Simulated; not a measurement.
# Y on Pt(100): change of the work function, part 3 of 4

Wanted: Δφ(θ) for Y/Pt(100), starting from the hollow site.

Plane-wave DFT, PBE, built-in PAW (the session's first sound run).

So far, work function, upper face (eV): step 2 (the clean slab) 5.65; step 3 (17 atoms, coverage 0.25 ML, cell 2x2) 2.07.

## Step 4: The covered slab, coverage 0.5 ML

System of this step: YPt8 (Y/Pt(100)). The cell holds 18 atoms: 16 Pt and 2 Y. Cell: a = 5.544 Å, b = 5.544 Å, c = 26.733 Å, α = 90.0°, β = 90.0°, γ = 90.0°. Vacuum lies along c.

Another coverage, to see how the dipoles act on each other as their distance changes.

File input.yaml:

```yaml
crystal:
  lattice:
    - [5.5437171646, 0.0, 0.0]
    - [0.0, 5.5437171646, 0.0]
    - [0.0, 0.0, 26.732727535]
  atoms:
    - { symbol: Pt, position: [0.25, 0.25, 0.3366659832] }
    - { symbol: Pt, position: [0.0, 0.0, 0.4099843529] }
    - { symbol: Pt, position: [0.25, 0.25, 0.4847568374] }
    - { symbol: Pt, position: [0.0, 0.0, 0.5583577604] }
    - { symbol: Pt, position: [0.25, 0.75, 0.3366659832] }
    - { symbol: Pt, position: [0.0, 0.5, 0.4099843529] }
    - { symbol: Pt, position: [0.25, 0.75, 0.4847568374] }
    - { symbol: Pt, position: [0.0, 0.5, 0.5583577604] }
    - { symbol: Pt, position: [0.75, 0.25, 0.3366659832] }
    - { symbol: Pt, position: [0.5, 0.0, 0.4099843529] }
    - { symbol: Pt, position: [0.75, 0.25, 0.4847568374] }
    - { symbol: Pt, position: [0.5, 0.0, 0.5583577604] }
    - { symbol: Pt, position: [0.75, 0.75, 0.3366659832] }
    - { symbol: Pt, position: [0.5, 0.5, 0.4099843529] }
    - { symbol: Pt, position: [0.75, 0.75, 0.4847568374] }
    - { symbol: Pt, position: [0.5, 0.5, 0.5583577604] }
    - { symbol: "Y", position: [0.25, 0.25, 0.6633340168] }
    - { symbol: "Y", position: [0.75, 0.75, 0.6633340168] }
kpoints:
  mp_grid: { grid: [6, 6, 1] }
hamiltonian:
  xc: pbe
scf:
  occupations: { method: fermi_dirac, width: 0.1 }
  convergence: { dr2_threshold: 1.0e-08 }
efield:
  axis: 3
  dipole_correction: true
  ramp_position: 0.97
  ramp_width: 0.06
relax:
  f_tol: 0.02
  max_steps: 60
  constraints: [{ sites: [0, 1, 4, 5, 8, 9, 12, 13] }]
output:
  bader: true
  dos: { projected: true, e_range: [-8, 4] }
  write_potential: true
  write_density: true
  volumetric_format: npy
```

Command:

```
dft run input.yaml --threads 4 --pin off --max-ram 12288MiB --backend cpu --events-out ev --progress --plain --runs-dir out
```

Numbers of over 12 decimals in the logs are rounded to 6 here.

The log of the run:

```text
[...]
Crystal: 18 atoms, lattice volume = 821.572 Å³
Basis set: ecut = 420 eV, 16125 PW (Γ), exchange–correlation on 80×80×360 points (8 copies of the dense FFT grid, shifted against one another)
Bands: 186, of which v1, the nominal top of the filled ones, is band 155 counted from 1 (154 counted from 0)
Symmetry: 16 space group operations
[...]
k-points: 10 of 36
[...]
SCF iter   1: F=—  HF=-208060.842233 eV  |F-HF|=—  |Δ(HF+E_count)|=         —  Δρ=8.08e-3  dr2=6.17e0  ethr=1.77e-3  p=0.337 e·Å  D=7.42e-2 V/Å  ΔV_dip=-1.98 eV  dr2_dipole=1.17e-2  V_vac-E_F(+/−)=3.21/5.20 eV  ⟨swp⟩=7.2  Hψ=7311  notcnv=0  defer=26
[...]
SCF iter  12: F=-208060.718595 eV  HF=-208060.718595 eV  |F-HF|=3.81e-9  |Δ(HF+E_count)|=   2.80e-8  Δρ=4.61e-7  dr2=6.50e-9  ethr=3.23e-12  p=0.385 e·Å  D=8.48e-2 V/Å  ΔV_dip=-2.27 eV  dr2_dipole=2.04e-11  V_vac-E_F(+/−)=3.40/5.67 eV  ⟨swp⟩=14.5  Hψ=12826  notcnv=0
SCF 1 converged in 12 iterations: F = -208060.718595 eV  dr2 = 6.50e-9
[...]
relax step   1: F+E_penalty+E_count = -208060.71859477 eV  Δ(F+E_penalty+E_count) = +0.000e0 eV  max|allowed force component| = 2.502e0 eV/Å  Δτ_max = 0.0000 Å  (12 SCF iters, accepted)
[...]
SCF iter  12: F=-208062.338793 eV  HF=-208062.338793 eV  |F-HF|=1.78e-8  |Δ(HF+E_count)|=   3.51e-8  Δρ=6.88e-7  dr2=7.12e-9  ethr=3.23e-12  p=0.379 e·Å  D=8.34e-2 V/Å  ΔV_dip=-2.23 eV  dr2_dipole=2.24e-10  V_vac-E_F(+/−)=3.44/5.67 eV  ⟨swp⟩=15.0  Hψ=13952  notcnv=0
SCF 2 converged in 12 iterations: F = -208062.338793 eV  dr2 = 7.12e-9
[...]
relax step   2: F+E_penalty+E_count = -208062.33879282 eV  Δ(F+E_penalty+E_count) = -1.620e0 eV  max|allowed force component| = 2.617e0 eV/Å  Δτ_max = 0.1991 Å  (12 SCF iters, accepted)
[...]
SCF iter  12: F=-208063.615314 eV  HF=-208063.615314 eV  |F-HF|=2.18e-8  |Δ(HF+E_count)|=   2.44e-9  Δρ=7.31e-7  dr2=6.99e-9  ethr=3.23e-12  p=0.395 e·Å  D=8.70e-2 V/Å  ΔV_dip=-2.33 eV  dr2_dipole=7.29e-11  V_vac-E_F(+/−)=3.34/5.67 eV  ⟨swp⟩=13.7  Hψ=14486  notcnv=0
SCF 3 converged in 12 iterations: F = -208063.615314 eV  dr2 = 6.99e-9
relax step   3: F+E_penalty+E_count = -208063.61531359 eV  Δ(F+E_penalty+E_count) = -1.277e0 eV  max|allowed force component| = 2.103e0 eV/Å  Δτ_max = 0.1950 Å  (12 SCF iters, accepted)
[...]
relax step   4: F+E_penalty+E_count = -208064.31264239 eV  Δ(F+E_penalty+E_count) = -6.973e-1 eV  max|allowed force component| = 5.745e-1 eV/Å  Δτ_max = 0.1969 Å  (14 SCF iters, accepted)
[...]
relax step   5: F+E_penalty+E_count = -208064.34193646 eV  Δ(F+E_penalty+E_count) = -2.929e-2 eV  max|allowed force component| = 2.996e-1 eV/Å  Δτ_max = 0.1663 Å  (13 SCF iters, accepted)
[...]
relax step   6: F+E_penalty+E_count = -208064.37175010 eV  Δ(F+E_penalty+E_count) = -2.981e-2 eV  max|allowed force component| = 1.253e-1 eV/Å  Δτ_max = 0.0620 Å  (11 SCF iters, accepted)
SCF iter   1: F=—  HF=-208064.374340 eV  |F-HF|=—  |Δ(HF+E_count)|=         —  Δρ=2.96e-4  dr2=2.23e-3  ethr=1.03e-5  p=0.454 e·Å  D=1.00e-1 V/Å  ΔV_dip=-2.67 eV  dr2_dipole=4.07e-5  V_vac-E_F(+/−)=2.99/5.67 eV  ⟨swp⟩=2.0  Hψ=3240  notcnv=0  defer=42
[...]
SCF iter   9: F=-208064.373297 eV  HF=-208064.373297 eV  |F-HF|=1.08e-9  |Δ(HF+E_count)|=   2.29e-8  Δρ=3.65e-7  dr2=7.49e-9  ethr=3.23e-12  p=0.451 e·Å  D=9.93e-2 V/Å  ΔV_dip=-2.65 eV  dr2_dipole=1.38e-9  V_vac-E_F(+/−)=3.01/5.67 eV  ⟨swp⟩=12.2  Hψ=12482  notcnv=0
SCF 7 converged in 9 iterations: F = -208064.373297 eV  dr2 = 7.49e-9
relax step   7: F+E_penalty+E_count = -208064.37329669 eV  Δ(F+E_penalty+E_count) = -1.547e-3 eV  max|allowed force component| = 1.888e-3 eV/Å  Δτ_max = 0.0091 Å  (9 SCF iters, accepted)
[...]
WARN: The input density's exchange-correlation potential varies sharply where the density is thin. Do not read a vacuum level from v_tot or v_xc, or from such a field of the output density. On a cell that repeats whose density bears no net charge and no dipole along the vacuum's axis use v_es (v_loc + v_h of the components); under efield.dipole_correction with no amplitude use v_es + v_field, which holds any external [...]
SCF converged after 9 iterations
Free energy (F): -208064.373297 eV
[...]
Internal energy: -208063.570735 eV  (E = F + TS)
E sigma→0 (E₀):  -208063.972016 eV
Entropy (-TS):   -0.802562 eV (-44.587 meV/atom)
Fermi energy:    4.951341 eV
Dipole field:    D = 0.099334 V/Å  (p = 0.451007 e·Å, saw-weighted, corrected)
Work function:   Φ+ = 3.0121 eV   Φ− = 5.6675 eV
[...]
--- Forces (eV/Å), atoms counted from 1 ---
  atom   1  Pt     0.00000000     0.00000000    -0.04247662
  atom   2  Pt     0.00000000     0.00000000     0.09941764
  atom   3  Pt     0.00000000     0.00000000     0.00143449
  atom   4  Pt     0.00000000     0.00000000     0.00093202
  atom   5  Pt     0.00000000     0.00000000    -0.15738808
  atom   6  Pt     0.00000000     0.00000000     0.09941764
  atom   7  Pt     0.00000000     0.00000000    -0.00040235
  atom   8  Pt     0.00000000    -0.00000000     0.00093202
  atom   9  Pt     0.00000000     0.00000000    -0.15738808
  atom  10  Pt     0.00000000     0.00000000     0.09941764
  atom  11  Pt     0.00000000     0.00000000    -0.00040235
  atom  12  Pt     0.00000000    -0.00000000     0.00093202
  atom  13  Pt     0.00000000     0.00000000    -0.04247662
  atom  14  Pt    -0.00000000     0.00000000     0.09941764
  atom  15  Pt     0.00000000     0.00000000     0.00143449
  atom  16  Pt     0.00000000     0.00000000     0.00093202
  atom  17  Y      0.00000000     0.00000000    -0.00188763
  atom  18  Y      0.00000000     0.00000000    -0.00188763
  max |Σ_I F_I| component: 4.18e-5 eV/Å
--- Band table (eV; the first three rows and the last of 10) ---
  k-point 0: bands = [... 151 lower, 5.0696, 5.1194, 5.3026, 5.5020, 5.5215, 5.5215, 5.5404, 5.6452, ... 27 higher]
  k-point 1: bands = [... 151 lower, 4.9269, 5.0443, 5.1421, 5.1522, 5.2514, 5.2865, 5.3416, 5.5936, ... 27 higher]
  k-point 2: bands = [... 151 lower, 4.7805, 4.8782, 4.8899, 4.9040, 4.9475, 4.9921, 5.1656, 5.2196, ... 27 higher]
  k-point 9: bands = [... 151 lower, 3.7709, 4.4828, 4.4828, 4.7151, 4.7151, 4.8865, 4.8865, 4.8893, ... 27 higher]
--- Relaxed structure (7 steps of the walk, 7 accepted, 0 SCFs on fresh bases) ---
  F+E_penalty+E_count = -208064.37329669 eV   max|allowed force component| = 1.888e-3 eV/Å
  atoms:
    - { symbol: Pt, position: [0.25, 0.25, 0.3366659832] }
    - { symbol: Pt, position: [0.0, 0.0, 0.4099843529] }
    - { symbol: Pt, position: [0.25, 0.25, 0.484733] }
    - { symbol: Pt, position: [0, 0, 0.564991] }
    - { symbol: Pt, position: [0.25, 0.75, 0.3366659832] }
    - { symbol: Pt, position: [0.0, 0.5, 0.4099843529] }
    - { symbol: Pt, position: [0.25, 0.75, 0.486686] }
    - { symbol: Pt, position: [0, 0.5, 0.564991] }
    - { symbol: Pt, position: [0.75, 0.25, 0.3366659832] }
    - { symbol: Pt, position: [0.5, 0.0, 0.4099843529] }
    - { symbol: Pt, position: [0.75, 0.25, 0.486686] }
    - { symbol: Pt, position: [0.5, 0, 0.564991] }
    - { symbol: Pt, position: [0.75, 0.75, 0.3366659832] }
    - { symbol: Pt, position: [0.5, 0.5, 0.4099843529] }
    - { symbol: Pt, position: [0.75, 0.75, 0.484733] }
    - { symbol: Pt, position: [0.5, 0.5, 0.564991] }
    - { symbol: Y, position: [0.25, 0.25, 0.636880] }
    - { symbol: Y, position: [0.75, 0.75, 0.636880] }
--- Bader charges: 18 sites ---
  site symbol  charge [e]  shift [e]
     0     Pt     -0.0413     0.0000
     1     Pt      0.0536     0.0000
     2     Pt     -0.0360     0.0000
     3     Pt     -0.5936     0.0000
     4     Pt     -0.0518     0.0000
     5     Pt      0.0536     0.0000
     6     Pt     -0.0195     0.0000
     7     Pt     -0.5937     0.0000
     8     Pt     -0.0518     0.0000
     9     Pt      0.0536     0.0000
    10     Pt     -0.0196     0.0000
    11     Pt     -0.5936     0.0000
    12     Pt     -0.0413     0.0000
    13     Pt      0.0536     0.0000
    14     Pt     -0.0360     0.0000
    15     Pt     -0.5936     0.0000
    16      Y      1.2289     0.0001
    17      Y      1.2289     0.0001
  estimated error of the sums over rays = 5.8e-4 e
```

Run time: 4.2 min. Hardware: 4 threads of Intel Xeon 6975P-C (Granite Rapids), shared host; peak memory 3.9 GiB.

Step by step:

```csv
step,energy less that of the first step (eV),largest force component (eV/Å)
1,0.0000,2.5022
2,-1.6202,2.6171
3,-2.8967,2.1030
4,-3.5940,0.5745
5,-3.6233,0.2996
6,-3.6532,0.1253
7,-3.6547,0.0019
```

The run keeps the 16 symmetry operations that it works with, so distortions that break them were not tested.

The atoms that moved most (Å):

```csv
atom,dx,dy,dz,length
Y18,0.000,0.000,-0.707,0.707
Y17,0.000,0.000,-0.707,0.707
Pt4,0.000,0.000,0.177,0.177
Pt8,0.000,0.000,0.177,0.177
Pt16,0.000,0.000,0.177,0.177
Pt12,0.000,0.000,0.177,0.177
Pt7,0.000,0.000,0.052,0.052
Pt11,0.000,0.000,0.052,0.052
```

This step gave:

| Property | Result |
| --- | --- |
| energy at zero smearing | -208063.9720 eV |
| work function, upper face | 3.012 eV |
| work function, lower face | 5.668 eV |
| dipole along the normal | 0.4510 e·Å |
| step between the vacuum levels | -2.655 eV |

Running mean over 1.96 Å of the planar mean; the ramp of the sawtooth is left out. The electron's electrostatic potential energy less the Fermi level by z:

```csv
z (Å),electron's electrostatic potential energy less the Fermi level (eV)
4,5.67
5,5.66
6,5.62
7,4.96
8,-3.04
9,-11.3
10,-12.0
11,-12.1
12,-11.4
13,-11.8
14,-10.2
15,-11.8
16,-9.43
17,-5.92
18,-2.79
19,1.63
20,2.73
21,2.96
22,3.00
23,3.01
```

The density of states has structure finer than the step of the table below, so its rows give means over 0.25 eV, whole bins alone (the curve runs from -8 to 1.98 eV). Peaks (eV: height): -4.090: 53.2, -3.850: 38.4, -3.610: 51.3, -3.370: 49.6, -3.160: 46.5, -2.920: 40.1, -2.440: 45.8.

Density of states against energy, zero at the Fermi level; means over each step:

```csv
energy (eV),density of states (states/eV a cell)
-7.75,1.65
-7.50,2.78
-7.25,3.07
-7.00,3.82
-6.75,5.37
-6.50,11.2
-6.25,9.51
-6.00,18.8
-5.75,23.0
-5.50,23.6
-5.25,21.5
-5.00,16.2
-4.75,20.1
-4.50,22.5
-4.25,21.9
-4.00,27.4
-3.75,24.8
-3.50,29.6
-3.25,37.9
-3.00,31.0
-2.75,19.6
-2.50,30.1
-2.25,31.0
-2.00,26.4
-1.75,25.4
-1.50,23.2
-1.25,29.8
-1.00,28.4
-0.75,24.0
-0.50,25.7
-0.25,20.8
0.00,29.2
0.25,16.7
0.50,14.4
0.75,10.5
1.00,7.37
1.25,8.32
1.50,10.3
1.75,11.1
```

Projected DOS per atom over height of the atomic layer and energy from the Fermi level. Layers: Pt4 Pt4 Pt4 Pt4 Y2 from below.

Values in states/eV, 22 rows by 5 columns, each cell a mean:
```
0.20 0.25 0.19 0.35 2.63
0.27 0.26 0.25 0.37 1.66
0.38 0.31 0.32 0.34 1.33
0.72 0.67 0.68 0.42 1.68
1.86 1.87 1.51 0.61 0.85
1.84 1.64 1.40 0.76 0.53
2.35 1.44 1.50 1.23 0.53
2.01 1.14 1.69 1.34 0.53
1.79 1.11 1.52 1.56 0.66
2.49 0.94 1.58 2.30 0.77
1.29 1.09 1.31 1.62 0.73
2.28 2.15 1.75 2.65 0.54
1.18 1.31 1.67 1.99 0.54
1.13 1.48 1.41 2.14 0.24
1.07 1.22 1.13 1.70 0.16
0.88 1.33 1.07 1.13 0.10
1.01 2.03 1.62 1.19 0.15
0.74 1.65 1.45 0.79 0.13
0.29 0.88 0.83 0.43 0.08
0.16 0.42 0.35 0.20 0.05
0.12 0.23 0.19 0.17 0.05
0.06 0.16 0.14 0.07 0.02
```
Columns: height of the atomic layer (Å) from 9 to 17.0; rows upwards: energy from the Fermi level (eV) from -7.96 to 1.95.

The relaxation took 7 steps and lowered the energy by 3.7 eV; the largest force on the free atoms ends at 0.0019 eV/Å.

The covered face has 3.01 eV, -2.64 eV against the clean one; the bare back face has moved by +0.02 eV, a measure of how thin the slab is.

## Step 5: Work function against coverage

This step: plane-wave DFT, PBE, built-in PAW; work function against coverage.

The runs are now put side by side.

This step gave:

```yaml
work_function_of_the_clean_face: 5.647 eV
largest_change_of_the_work_function: -3.582 eV
```

The work function of the covered face by coverage:

```csv
coverage (adsorbates/nm²),work function of the covered face (eV)
0.00,5.65
3.25,2.07
6.51,3.01
```

The dipole per adsorbate comes from the change of the cell's dipole. Coverage, by row:

```csv
coverage (1/nm²),coverage (ML),work function (eV),change (eV),"dipole per adsorbate, positive end outwards (debye)",mean height of the added atoms over the highest substrate atom (Å)
3.254,0.25,2.065,-3.582,2.937,1.817
6.508,0.5,3.012,-2.635,1.084,1.922
```

## Step 6: The 0.25 ML cell at another level of theory, cutoff 420 eV, functional PBEsol

This step: plane-wave DFT, PBEsol, built-in PAW.

System of this step: YPt16 (Y/Pt(100)). The cell holds 17 atoms: 16 Pt and 1 Y. Its edges and angles: a = 5.544 Å, b = 5.544 Å, c = 26.733 Å, α = 90.0°, β = 90.0°, γ = 90.0°. Vacuum lies along c.

The geometry is kept and the functional is PBEsol.

File input.yaml:

```yaml
crystal:
  lattice:
    - [5.5437171646, 0.0, 0.0]
    - [0.0, 5.5437171646, 0.0]
    - [0.0, 0.0, 26.732727535]
  atoms:
    - { symbol: Pt, position: [0.25, 0.25, 0.3366659832] }
    - { symbol: Pt, position: [0.0, 0.0, 0.4099843529] }
    - { symbol: Pt, position: [0.25, 0.25, 0.486702202] }
    - { symbol: Pt, position: [-0.005403842, -0.005403842, 0.5625846754] }
    - { symbol: Pt, position: [0.25, 0.75, 0.3366659832] }
    - { symbol: Pt, position: [0.0, 0.5, 0.4099843529] }
    - { symbol: Pt, position: [0.25, 0.75, 0.4856683785] }
    - { symbol: Pt, position: [-0.005403842, 0.505403842, 0.5625846754] }
    - { symbol: Pt, position: [0.75, 0.25, 0.3366659832] }
    - { symbol: Pt, position: [0.5, 0.0, 0.4099843529] }
    - { symbol: Pt, position: [0.75, 0.25, 0.4856683785] }
    - { symbol: Pt, position: [0.505403842, -0.005403842, 0.5625846754] }
    - { symbol: Pt, position: [0.75, 0.75, 0.3366659832] }
    - { symbol: Pt, position: [0.5, 0.5, 0.4099843529] }
    - { symbol: Pt, position: [0.75, 0.75, 0.4841460216] }
    - { symbol: Pt, position: [0.505403842, 0.505403842, 0.5625846754] }
    - { symbol: "Y", position: [0.25, 0.25, 0.6305358101] }
kpoints:
  mp_grid: { grid: [6, 6, 1] }
hamiltonian:
  xc: pbesol
scf:
  occupations: { method: fermi_dirac, width: 0.1 }
  convergence: { dr2_threshold: 1.0e-08 }
efield:
  axis: 3
  dipole_correction: true
  ramp_position: 0.97
  ramp_width: 0.06
output:
  write_potential: true
  write_density: true
  volumetric_format: npy
```

The log of the run:

```text
[...]
Crystal: 17 atoms, lattice volume = 821.572 Å³
Basis set: ecut = 420 eV, 16125 PW (Γ)
Bands: 180, of which v1, the nominal top of the filled ones, is band 150 counted from 1 (149 counted from 0)
Symmetry: 8 space group operations
[...]
k-points: 10 of 36
[...]
SCF iter   1: F=—  HF=-201931.197931 eV  |F-HF|=—  |Δ(HF+E_count)|=         —  Δρ=7.62e-3  dr2=3.59e0  ethr=1.77e-3  p=0.485 e·Å  D=1.07e-1 V/Å  ΔV_dip=-2.85 eV  dr2_dipole=9.60e-1  V_vac-E_F(+/−)=2.46/5.31 eV  ⟨swp⟩=8.0  Hψ=7348  notcnv=0  defer=60
[...]
SCF iter  13: F=-201931.102614 eV  HF=-201931.102614 eV  |F-HF|=1.34e-9  |Δ(HF+E_count)|=   6.23e-9  Δρ=4.39e-7  dr2=3.97e-9  ethr=3.34e-12  p=0.631 e·Å  D=1.39e-1 V/Å  ΔV_dip=-3.71 eV  dr2_dipole=5.94e-11  V_vac-E_F(+/−)=2.07/5.79 eV  ⟨swp⟩=15.2  Hψ=5210  notcnv=0
SCF 1 converged in 13 iterations: F = -201931.102614 eV  dr2 = 3.97e-9
[...]
SCF converged after 13 iterations
Free energy (F): -201931.102614 eV
[...]
Internal energy: -201930.276834 eV  (E = F + TS)
E sigma→0 (E₀):  -201930.689724 eV
Entropy (-TS):   -0.825780 eV (-48.575 meV/atom)
Fermi energy:    4.541176 eV
Dipole field:    D = 0.138950 V/Å  (p = 0.630874 e·Å, saw-weighted, corrected)
Work function:   Φ+ = 2.0746 eV   Φ− = 5.7891 eV
[...]
--- Band table (eV; the first three rows and the last of 10) ---
  k-point 0: bands = [... 146 lower, 4.7034, 4.7034, 5.1076, 5.1125, 5.1799, 5.2625, 5.4047, 5.4047, ... 26 higher]
  k-point 1: bands = [... 146 lower, 4.5481, 4.6062, 4.7095, 4.7581, 4.7870, 4.9560, 5.0877, 5.2269, ... 26 higher]
  k-point 2: bands = [... 146 lower, 4.4240, 4.4550, 4.5347, 4.5663, 4.6381, 4.7966, 4.7982, 4.8583, ... 26 higher]
  k-point 9: bands = [... 146 lower, 3.6169, 3.6169, 4.3071, 4.4581, 4.4581, 4.5208, 4.5423, 4.5735, ... 26 higher]
```

It took 43 s on 4 threads; peak memory 3.5 GiB.

The column dr2 measures how far the density is from self-consistency, as an energy; F and HF (Harris–Foulkes) agree once it is small.

Numbers from this step:

```yaml
energy_at_zero_smearing: -201930.6897 eV
work_function_upper_face: 2.075 eV
work_function_lower_face: 5.789 eV
dipole_along_the_normal: 0.6309 e·Å
step_between_the_vacuum_levels: -3.715 eV
```

The work function comes to 2.07 eV, +0.01 eV from the first level.

(Continued in part 4 of 4.)

[Logs are printed without paths, hosts, clocks, repeated set-up lines and the standing remarks that a program may print on its own settings, such as how far it seeks lower states.]

[Hosts, paths, dates, database ids (printed as entryN), source tags and the programs' standing remarks are cut or masked in the printed files.]

[Maps of the electrostatic potential energy from the program leave out the sawtooth potential of an applied field or a dipole correction, so their vacuum need not be flat; planar profiles and work functions include it.]

[The density of states shown here was stored with 400 of the rows of the run's finer table, so its peaks can read low, often by over a quarter, or be missed, and its means over a window can be off by a tenth or more.]
